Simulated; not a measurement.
## Simulated STM of Pd(100)-p(2x2)-Li, bridge site

Aim: Tersoff-Hamann images and vacuum spectra of Pd(100)-p(2x2)-Li, bridge site.

Main program and level: unnamed code; plane-wave DFT, PBE, built-in PAW, in the first sound run; inputs show where later runs differ.

### Step 1. Starting point

The cell holds 17 atoms: 16 Pd and 1 Li. Its edges and angles: a = 5.501 Å, b = 5.501 Å, c = 25.185 Å, α = 90.0°, β = 90.0°, γ = 90.0°. Vacuum lies along c.

### Step 2. Relaxing the slab

The structure is relaxed first, because levels and dipoles at a surface follow the positions of the outer atoms.

Contents of input.yaml:

```yaml
crystal:
  lattice:
    - [5.5012907576, 0.0, 0.0]
    - [0.0, 5.5012907576, 0.0]
    - [0.0, 0.0, 25.1850092553]
  atoms:
    - { symbol: Pd, position: [0.25, 0.25, 0.3375023576] }
    - { symbol: Pd, position: [0.25, 0.75, 0.3375023576] }
    - { symbol: Pd, position: [0.75, 0.25, 0.3375023576] }
    - { symbol: Pd, position: [0.75, 0.75, 0.3375023576] }
    - { symbol: Pd, position: [0.0, 0.0, 0.4147308383] }
    - { symbol: Pd, position: [0.0, 0.5, 0.4147308383] }
    - { symbol: Pd, position: [0.5, 0.0, 0.4147308383] }
    - { symbol: Pd, position: [0.5, 0.5, 0.4147308383] }
    - { symbol: Pd, position: [0.25, 0.25, 0.4919593189] }
    - { symbol: Pd, position: [0.25, 0.75, 0.4919593189] }
    - { symbol: Pd, position: [0.75, 0.25, 0.4919593189] }
    - { symbol: Pd, position: [0.75, 0.75, 0.4919593189] }
    - { symbol: Pd, position: [0.0, 0.0, 0.5691877996] }
    - { symbol: Pd, position: [0.0, 0.5, 0.5691877996] }
    - { symbol: Pd, position: [0.5, 0.0, 0.5691877996] }
    - { symbol: Pd, position: [0.5, 0.5, 0.5691877996] }
    - { symbol: Li, position: [0.25, 0.0, 0.6624976424] }
kpoints:
  mp_grid: { grid: [5, 5, 1] }
hamiltonian:
  xc: pbe
scf:
  occupations: { method: fermi_dirac, width: 0.1 }
  convergence: { dr2_threshold: 1.0e-08 }
efield:
  axis: 3
  dipole_correction: true
  ramp_position: 0.97
  ramp_width: 0.06
relax:
  f_tol: 0.015
  max_steps: 90
  constraints: [{ sites: [0, 1, 2, 3, 4, 5, 6, 7] }]
output:
  write_potential: true
  write_density: true
  volumetric_format: npy
```

On the command line:

```console
dft run input.yaml --threads 4 --pin off --max-ram 12288MiB --backend cpu --events-out ev --progress --plain --runs-dir out
```

Numbers of over 12 decimals in the logs are rounded to 6 here.

What it wrote:

```text
Engine: dft, aarch64-unknown-linux-gnu
Pseudopotentials: kind: paw
Pseudopotential: Pd, paw, valence charge 18, recommended cutoff 420 eV (normal), Pd.paw
Pseudopotential: Li, paw, valence charge 3, recommended cutoff 420 eV (normal), Li.paw
Functional definition: PBE
  parameter kappa = 0.804
  parameter beta = 0.066725
  exchange = pbe_x(kappa = kappa, mu = beta*pi^2/3)
  correlation = pbe_c(beta = beta)
Crystal: 17 atoms, lattice volume = 762.204 Å³
Basis set: ecut = 420 eV, 14841 PW (Γ), exchange–correlation on 80×80×360 points (8 copies of the dense FFT grid, shifted against one another)
Bands: 175, of which v1, the nominal top of the filled ones, is band 146 counted from 1 (145 counted from 0)
Symmetry: 4 space group operations
Space group: Pmm2 (ITA 25), of the structure as read, at distance tolerance 9.1e-5 Å
k-points: 9 of 25
Non-local potential: Pd, projectors of the file, l = 0: 2, l = 1: 2, l = 2: 2, l = 3: 1
Non-local potential: Li, projectors of the file, l = 0: 3, l = 1: 2, l = 2: 1
PAW form: soft (Blöchl's): semilocal exchange-correlation on the pseudo side does not see the compensation charge
PAW one-centre angular grid: Pd, 590 points (default); XC on 64 Gauss nodes
PAW one-centre angular grid: Li, 110 points (default); XC on 64 Gauss nodes
Initial density: superposition of atomic densities (neutral atoms: chi_scale 0, normalization atom), corrected by the library's trained network
Initial wavefunctions: pseudopotential atomic-orbital guess
Functional: x = pbe(κ = 0.804, μ = 0.219515), c = pbe(β = 0.066725)
SCF iter   1: F=—  HF=-111765.997757 eV  |F-HF|=—  |Δ(HF+E_count)|=         —  Δρ=1.03e-2  dr2=6.70e0  ethr=1.77e-3  p=0.544 e·Å  D=1.29e-1 V/Å  ΔV_dip=-3.25 eV  dr2_dipole=4.08e-2  V_vac-E_F(+/−)=1.48/4.73 eV  ⟨swp⟩=7.1  Hψ=6368  notcnv=0  defer=60
efield: sawtooth ramp at fractional position 0.9700 (set: `efield.ramp_position`, or a place that a band, a saddle search or an elastic batch's reference lends), width 0.0600; the density the first Hamiltonian is built on has a dipole p = 0.544 e·Å; the dipole correction subtracts the counter field D = 1.29e-1 V/Å, which shifts the + side's vacuum level by -3.25 eV against the − side's; the planar-averaged density in the ramp window peaks in size at 1.7e-5 e/Å³
preconditioner: auto → LDOS  [metal: Δε(μ)=0.015 eV  Ē_g=5.658 eV  σ=0.100 eV  W_gap=0.04  n_scr=150 (ndim 8)  ℏωp=17.1 eV  f_vac=0.620  D(μ)=32.22/eV (n_scr^D=298)  β→1.0]
SCF iter   2: F=—  HF=-111765.816642 eV  |F-HF|=—  |Δ(HF+E_count)|=   1.81e-1  Δρ=7.12e-3  dr2=6.39e-1  ethr=1.77e-3  p=0.551 e·Å  D=1.31e-1 V/Å  ΔV_dip=-3.29 eV  dr2_dipole=3.25e-2  V_vac-E_F(+/−)=1.84/5.13 eV  ⟨swp⟩=2.1  Hψ=1945  notcnv=0  defer=90
SCF iter   3: F=—  HF=-111765.768782 eV  |F-HF|=—  |Δ(HF+E_count)|=   4.79e-2  Δρ=2.57e-3  dr2=3.51e-1  ethr=2.20e-4  p=0.530 e·Å  D=1.26e-1 V/Å  ΔV_dip=-3.17 eV  dr2_dipole=2.17e-3  V_vac-E_F(+/−)=1.87/5.04 eV  ⟨swp⟩=2.0  Hψ=2238  notcnv=0  defer=90
SCF iter   4: F=—  HF=-111765.760985 eV  |F-HF|=—  |Δ(HF+E_count)|=   7.80e-3  Δρ=1.05e-3  dr2=2.95e-2  ethr=1.21e-4  p=0.533 e·Å  D=1.27e-1 V/Å  ΔV_dip=-3.19 eV  dr2_dipole=2.37e-3  V_vac-E_F(+/−)=1.91/5.10 eV  ⟨swp⟩=2.0  Hψ=1605  notcnv=0  defer=90
SCF iter   5: F=—  HF=-111765.762407 eV  |F-HF|=—  |Δ(HF+E_count)|=   1.42e-3  Δρ=4.66e-4  dr2=5.84e-3  ethr=1.02e-5  p=0.528 e·Å  D=1.25e-1 V/Å  ΔV_dip=-3.15 eV  dr2_dipole=9.78e-4  V_vac-E_F(+/−)=1.95/5.11 eV  ⟨swp⟩=2.0  Hψ=1839  notcnv=0  defer=90
SCF iter   6: F=—  HF=-111765.762691 eV  |F-HF|=—  |Δ(HF+E_count)|=   2.85e-4  Δρ=1.32e-4  dr2=2.53e-4  ethr=2.01e-6  p=0.522 e·Å  D=1.24e-1 V/Å  ΔV_dip=-3.12 eV  dr2_dipole=4.28e-5  V_vac-E_F(+/−)=1.98/5.10 eV  ⟨swp⟩=2.0  Hψ=2053  notcnv=0  defer=90
SCF iter   7: F=—  HF=-111765.762727 eV  |F-HF|=—  |Δ(HF+E_count)|=   3.61e-5  Δρ=5.60e-5  dr2=3.78e-5  ethr=8.69e-8  p=0.522 e·Å  D=1.24e-1 V/Å  ΔV_dip=-3.12 eV  dr2_dipole=6.29e-7  V_vac-E_F(+/−)=1.98/5.10 eV  ⟨swp⟩=2.2  Hψ=2229  notcnv=0  defer=90
SCF iter   8: F=—  HF=-111765.762814 eV  |F-HF|=—  |Δ(HF+E_count)|=   8.64e-5  Δρ=3.09e-5  dr2=1.79e-5  ethr=1.30e-8  p=0.522 e·Å  D=1.24e-1 V/Å  ΔV_dip=-3.12 eV  dr2_dipole=1.10e-8  V_vac-E_F(+/−)=1.98/5.10 eV  ⟨swp⟩=2.3  Hψ=2259  notcnv=0  defer=90
SCF iter   9: F=—  HF=-111765.762389 eV  |F-HF|=—  |Δ(HF+E_count)|=   4.25e-4  Δρ=1.97e-5  dr2=6.26e-6  ethr=6.14e-9  p=0.521 e·Å  D=1.24e-1 V/Å  ΔV_dip=-3.12 eV  dr2_dipole=4.48e-10  V_vac-E_F(+/−)=1.98/5.10 eV  ⟨swp⟩=2.0  Hψ=2228  notcnv=0  defer=90
SCF iter  10: F=—  HF=-111765.762389 eV  |F-HF|=—  |Δ(HF+E_count)|=   5.89e-7  Δρ=9.66e-6  dr2=1.03e-6  ethr=2.15e-9  p=0.521 e·Å  D=1.24e-1 V/Å  ΔV_dip=-3.12 eV  dr2_dipole=7.30e-9  V_vac-E_F(+/−)=1.98/5.10 eV  ⟨swp⟩=2.0  Hψ=2204  notcnv=0  defer=90
SCF iter  11: F=—  HF=-111765.762389 eV  |F-HF|=—  |Δ(HF+E_count)|=   3.48e-7  Δρ=2.95e-6  dr2=1.10e-7  ethr=3.55e-10  p=0.521 e·Å  D=1.24e-1 V/Å  ΔV_dip=-3.12 eV  dr2_dipole=2.39e-9  V_vac-E_F(+/−)=1.98/5.10 eV  ⟨swp⟩=2.1  Hψ=2238  notcnv=0  defer=90
SCF iter  12: F=—  HF=-111765.762390 eV  |F-HF|=—  |Δ(HF+E_count)|=   2.46e-7  Δρ=1.07e-6  dr2=1.70e-8  ethr=3.77e-11  p=0.521 e·Å  D=1.24e-1 V/Å  ΔV_dip=-3.12 eV  dr2_dipole=1.72e-10  V_vac-E_F(+/−)=1.98/5.10 eV  ⟨swp⟩=2.3  Hψ=2237  notcnv=0  defer=90
SCF iter  13: F=-111765.762390 eV  HF=-111765.762390 eV  |F-HF|=4.23e-9  |Δ(HF+E_count)|=   2.80e-8  Δρ=4.89e-7  dr2=4.93e-9  ethr=3.44e-12  p=0.521 e·Å  D=1.24e-1 V/Å  ΔV_dip=-3.12 eV  dr2_dipole=1.22e-11  V_vac-E_F(+/−)=1.98/5.10 eV  ⟨swp⟩=8.6  Hψ=9346  notcnv=0
SCF 1 converged in 13 iterations: F = -111765.762390 eV  dr2 = 4.93e-9
  greatest PAW one-centre occupation: 1.000 electrons in one spin orbital (limit 2), on the Li atom at site 16 (counted from 0), in its partial waves of l = 0
relax step   1: F+E_penalty+E_count = -111765.76238976 eV  Δ(F+E_penalty+E_count) = +0.000e0 eV  max|allowed force component| = 9.575e-1 eV/Å  Δτ_max = 0.0000 Å  (13 SCF iters, accepted)
Initial density: handed on by an earlier stage of this run
Initial wavefunctions: those handed on with the density
iter 1 solved again at ethr=3.33e-4 eV; its pass at ethr=3.10e-3 eV (dr2=9.68e-1 eV) is discarded
SCF iter   1: F=—  HF=-111766.068945 eV  |F-HF|=—  |Δ(HF+E_count)|=         —  Δρ=5.97e-3  dr2=1.04e0  ethr=3.33e-4  p=0.521 e·Å  D=1.24e-1 V/Å  ΔV_dip=-3.12 eV  dr2_dipole=3.22e-1  V_vac-E_F(+/−)=2.01/5.13 eV  ⟨swp⟩=1.0  Hψ=5265  notcnv=0  defer=95
[...]
SCF 3 converged in 12 iterations: F = -111766.049753 eV  dr2 = 6.33e-9
relax step   3: F+E_penalty+E_count = -111766.04975338 eV  Δ(F+E_penalty+E_count) = -3.215e-2 eV  max|allowed force component| = 1.049e-1 eV/Å  Δτ_max = 0.1222 Å  (12 SCF iters, accepted)
[...]
relax step   4: F+E_penalty+E_count = -111766.05152919 eV  Δ(F+E_penalty+E_count) = -1.776e-3 eV  max|allowed force component| = 1.754e-2 eV/Å  Δτ_max = 0.0189 Å  (9 SCF iters, accepted)
SCF iter   1: F=—  HF=-111766.051963 eV  |F-HF|=—  |Δ(HF+E_count)|=         —  Δρ=1.86e-4  dr2=3.66e-4  ethr=1.27e-6  p=0.415 e·Å  D=9.84e-2 V/Å  ΔV_dip=-2.48 eV  dr2_dipole=3.74e-5  V_vac-E_F(+/−)=2.62/5.10 eV  ⟨swp⟩=2.1  Hψ=2723  notcnv=0  defer=117
efield: sawtooth ramp at fractional position 0.9700 (set: `efield.ramp_position`, or a place that a band, a saddle search or an elastic batch's reference lends), width 0.0600; the density the first Hamiltonian is built on has a dipole p = 0.415 e·Å; the dipole correction subtracts the counter field D = 9.84e-2 V/Å, which shifts the + side's vacuum level by -2.48 eV against the − side's; the planar-averaged density in the ramp window peaks in size at 2.1e-6 e/Å³
preconditioner: auto → LDOS  [metal: Δε(μ)=0.023 eV  Ē_g=6.135 eV  σ=0.100 eV  W_gap=0.06  n_scr=150 (ndim 8)  ℏωp=17.1 eV  f_vac=0.617  D(μ)=32.14/eV (n_scr^D=298)  β→1.0]
SCF iter   2: F=—  HF=-111766.051932 eV  |F-HF|=—  |Δ(HF+E_count)|=   3.12e-5  Δρ=1.07e-4  dr2=1.41e-4  ethr=1.26e-7  p=0.415 e·Å  D=9.86e-2 V/Å  ΔV_dip=-2.48 eV  dr2_dipole=9.00e-6  V_vac-E_F(+/−)=2.62/5.10 eV  ⟨swp⟩=2.0  Hψ=2790  notcnv=0  defer=117
SCF iter   3: F=—  HF=-111766.051901 eV  |F-HF|=—  |Δ(HF+E_count)|=   3.03e-5  Δρ=4.35e-5  dr2=3.09e-5  ethr=4.85e-8  p=0.415 e·Å  D=9.86e-2 V/Å  ΔV_dip=-2.48 eV  dr2_dipole=9.79e-7  V_vac-E_F(+/−)=2.62/5.10 eV  ⟨swp⟩=2.0  Hψ=2441  notcnv=0  defer=117
SCF iter   4: F=—  HF=-111766.052063 eV  |F-HF|=—  |Δ(HF+E_count)|=   1.62e-4  Δρ=2.00e-5  dr2=6.02e-6  ethr=1.06e-8  p=0.415 e·Å  D=9.86e-2 V/Å  ΔV_dip=-2.48 eV  dr2_dipole=1.83e-7  V_vac-E_F(+/−)=2.62/5.10 eV  ⟨swp⟩=2.0  Hψ=2132  notcnv=0  defer=117
SCF iter   5: F=—  HF=-111766.051618 eV  |F-HF|=—  |Δ(HF+E_count)|=   4.45e-4  Δρ=8.78e-6  dr2=1.25e-6  ethr=2.07e-9  p=0.415 e·Å  D=9.86e-2 V/Å  ΔV_dip=-2.48 eV  dr2_dipole=8.38e-11  V_vac-E_F(+/−)=2.62/5.10 eV  ⟨swp⟩=2.0  Hψ=2121  notcnv=0  defer=117
SCF iter   6: F=—  HF=-111766.051618 eV  |F-HF|=—  |Δ(HF+E_count)|=   2.25e-7  Δρ=2.86e-6  dr2=1.42e-7  ethr=4.29e-10  p=0.415 e·Å  D=9.86e-2 V/Å  ΔV_dip=-2.48 eV  dr2_dipole=1.18e-8  V_vac-E_F(+/−)=2.62/5.10 eV  ⟨swp⟩=2.0  Hψ=2040  notcnv=0  defer=117
SCF iter   7: F=—  HF=-111766.051619 eV  |F-HF|=—  |Δ(HF+E_count)|=   6.50e-8  Δρ=9.86e-7  dr2=2.13e-8  ethr=4.87e-11  p=0.415 e·Å  D=9.86e-2 V/Å  ΔV_dip=-2.48 eV  dr2_dipole=2.08e-9  V_vac-E_F(+/−)=2.62/5.10 eV  ⟨swp⟩=2.0  Hψ=1990  notcnv=0  defer=117
SCF iter   8: F=-111766.051619 eV  HF=-111766.051619 eV  |F-HF|=5.46e-9  |Δ(HF+E_count)|=   1.97e-8  Δρ=4.31e-7  dr2=3.50e-9  ethr=3.44e-12  p=0.415 e·Å  D=9.86e-2 V/Å  ΔV_dip=-2.48 eV  dr2_dipole=3.20e-10  V_vac-E_F(+/−)=2.62/5.10 eV  ⟨swp⟩=8.2  Hψ=9091  notcnv=0
SCF 5 converged in 8 iterations: F = -111766.051619 eV  dr2 = 3.50e-9
relax step   5: F+E_penalty+E_count = -111766.05161855 eV  Δ(F+E_penalty+E_count) = -8.936e-5 eV  max|allowed force component| = 7.538e-4 eV/Å  Δτ_max = 0.0035 Å  (8 SCF iters, accepted)
NSCF: frozen V_eff on 9 k-points
the band table was solved once a step of the walk had ended and its energy, with any forces and stress, was formed, with the checks that follow a solve (7459 applications of the Hamiltonian). They found nothing against the state; the energy, forces and stress were not computed again (output.eigenvalues in the input reference)
SCF converged after 8 iterations
Free energy (F): -111766.051619 eV
Harris-Foulkes:  -111766.051619 eV  (|F-HF|=5.46e-9)
Internal energy: -111765.047655 eV  (E = F + TS)
E sigma→0 (E₀):  -111765.549637 eV
Entropy (-TS):   -1.003964 eV (-59.057 meV/atom)
Fermi energy:    3.583458 eV
Dipole field:    D = 0.098581 V/Å  (p = 0.415244 e·Å, saw-weighted, corrected)
Work function:   Φ+ = 2.6166 eV   Φ− = 5.0993 eV
Levels:          The Fermi level and band energies are counted from a zero that moves with the ramp; work functions are not
--- Per-component energies (eV) ---
  E_band       = -6859.722747
  E_kinetic    = 8236.218380
  E_local      = -528468.304316  (includes V_loc(G=0)·N_el)
  E_nonlocal   = 3448.269658
  E_hartree    = 259285.208925
  E_xc         = -2699.412861
  E_vxc        = -3385.438959  (∫ρ·V_xc dr)
  E_paw        = -60029.918827  (= ΣΔE_a)
  E_vpaw       = -5291.848532  (= ΣTr[D̂ρ^β])
  E_aug_tail   = 0.003477  (compensation charges beyond the density's cutoff)
  E_efield     = 0.020468  (sawtooth field / dipole correction)
  E_vefield    = 30.966723  (∫n·V_field dr)
  E_ewald      = 208462.867442
  E_smearing   = -1.003964  (= −TS)
  E_closure    = 0.000000  (closes the sum)
  Σ components = -111766.051619   (vs F -111766.051619, Δ=0.00e0)
--- Forces (eV/Å), atoms counted from 1 ---
  atom   1  Pd     0.00000000     0.00519158    -0.19344812
  atom   2  Pd     0.00000000    -0.00519158    -0.19344812
  atom   3  Pd     0.00000000     0.00309982    -0.20329469
  atom   4  Pd     0.00000000    -0.00309982    -0.20329469
  atom   5  Pd     0.00829673     0.00000000     0.25481361
  atom   6  Pd     0.03055852     0.00000000     0.14227764
  atom   7  Pd    -0.00829673     0.00000000     0.25481361
  atom   8  Pd    -0.03055852     0.00000000     0.14227764
  atom   9  Pd     0.00000000    -0.00024995    -0.00048597
  atom  10  Pd     0.00000000     0.00024995    -0.00048597
  atom  11  Pd     0.00000000    -0.00012269    -0.00061916
  atom  12  Pd     0.00000000     0.00012269    -0.00061916
  atom  13  Pd     0.00064303     0.00000000     0.00075377
  atom  14  Pd     0.00042546     0.00000000     0.00006192
  atom  15  Pd    -0.00064303     0.00000000     0.00075377
  atom  16  Pd    -0.00042546     0.00000000     0.00006192
  atom  17  Li     0.00000000     0.00000000    -0.00010431
  max |Σ_I F_I| component: 1.37e-5 eV/Å
--- Band table (eV; the first three rows and the last of 9) ---
  k-point 0: bands = [... 142 lower, 3.6615, 3.6625, 3.9224, 3.9509, 4.0160, 4.2202, 4.2236, 5.1888, ... 25 higher]
  k-point 1: bands = [... 142 lower, 3.4985, 3.6331, 3.6476, 3.7030, 3.7063, 3.9222, 3.9251, 4.0986, ... 25 higher]
  k-point 2: bands = [... 142 lower, 3.4992, 3.5244, 3.5408, 3.5788, 3.6345, 3.6555, 3.6722, 3.6757, ... 25 higher]
  k-point 8: bands = [... 142 lower, 2.9870, 2.9958, 3.5116, 3.5180, 3.5401, 3.5466, 3.5481, 3.5811, ... 25 higher]
--- Relaxed structure (5 steps of the walk, 5 accepted, 0 SCFs on fresh bases) ---
  F+E_penalty+E_count = -111766.05161855 eV   max|allowed force component| = 7.538e-4 eV/Å
  atoms:
    - { symbol: Pd, position: [0.25, 0.25, 0.3375023576] }
    - { symbol: Pd, position: [0.25, 0.75, 0.3375023576] }
    - { symbol: Pd, position: [0.75, 0.25, 0.3375023576] }
    - { symbol: Pd, position: [0.75, 0.75, 0.3375023576] }
    - { symbol: Pd, position: [0.0, 0.0, 0.414731] }
    - { symbol: Pd, position: [0.0, 0.5, 0.414731] }
    - { symbol: Pd, position: [0.5, 0.0, 0.414731] }
    - { symbol: Pd, position: [0.5, 0.5, 0.414731] }
    - { symbol: Pd, position: [0.25, 0.252105, 0.494816] }
    - { symbol: Pd, position: [0.25, 0.747895, 0.494816] }
    - { symbol: Pd, position: [0.75, 0.253569, 0.494378] }
    - { symbol: Pd, position: [0.75, 0.746431, 0.494378] }
    - { symbol: Pd, position: [-0.00395335, 0.0, 0.571791] }
    - { symbol: Pd, position: [0.00106352, 0.5, 0.575999] }
    - { symbol: Pd, position: [0.503953, 0.0, 0.571791] }
    - { symbol: Pd, position: [0.498936, 0.5, 0.575999] }
    - { symbol: Li, position: [0.25, 0.0, 0.650529] }
```

The job ended after 3.5 min (4 threads of Arm Neoverse V1, shared host; peak memory 2.9 GiB).

The steps of the relaxation:

```csv
step,energy less that of the first step (eV),largest force component (eV/Å)
1,0.0000,0.9575
2,-0.2552,0.3426
3,-0.2874,0.1049
4,-0.2891,0.0175
5,-0.2892,0.0008
```

Forces are held to the 4 operations that the run works with; a distortion that breaks them can't arise in this run.

The atoms that moved most (Å):

| atom | dx | dy | dz | length |
| --- | --- | --- | --- | --- |
| Li17 | 0.000 | 0.000 | -0.301 | 0.301 |
| Pd14 | 0.006 | 0.000 | 0.172 | 0.172 |
| Pd16 | -0.006 | 0.000 | 0.172 | 0.172 |
| Pd10 | 0.000 | -0.012 | 0.072 | 0.073 |
| Pd9 | 0.000 | 0.012 | 0.072 | 0.073 |
| Pd13 | -0.022 | 0.000 | 0.066 | 0.069 |
| Pd15 | 0.022 | 0.000 | 0.066 | 0.069 |
| Pd12 | 0.000 | -0.020 | 0.061 | 0.064 |

Numbers from this step:

```yaml
energy_at_zero_smearing: -111765.5496 eV
work_function_upper_face: 2.617 eV
work_function_lower_face: 5.099 eV
dipole_along_the_normal: 0.4152 e·Å
step_between_the_vacuum_levels: -2.483 eV
```

The relaxation took 5 steps and lowered the energy by 0.29 eV; the largest force on the free atoms ends at 7.5e-4 eV/Å.

The work function of the upper face is 2.62 eV.

(Continued in part 2 of 3.)

[Logs are printed without paths, hosts, clocks, repeated set-up lines and the standing remarks that a program may print on its own settings, such as how far it seeks lower states.]

[Hosts, paths, dates, database ids (printed as entryN), source tags and the programs' standing remarks are cut or masked in the printed files.]
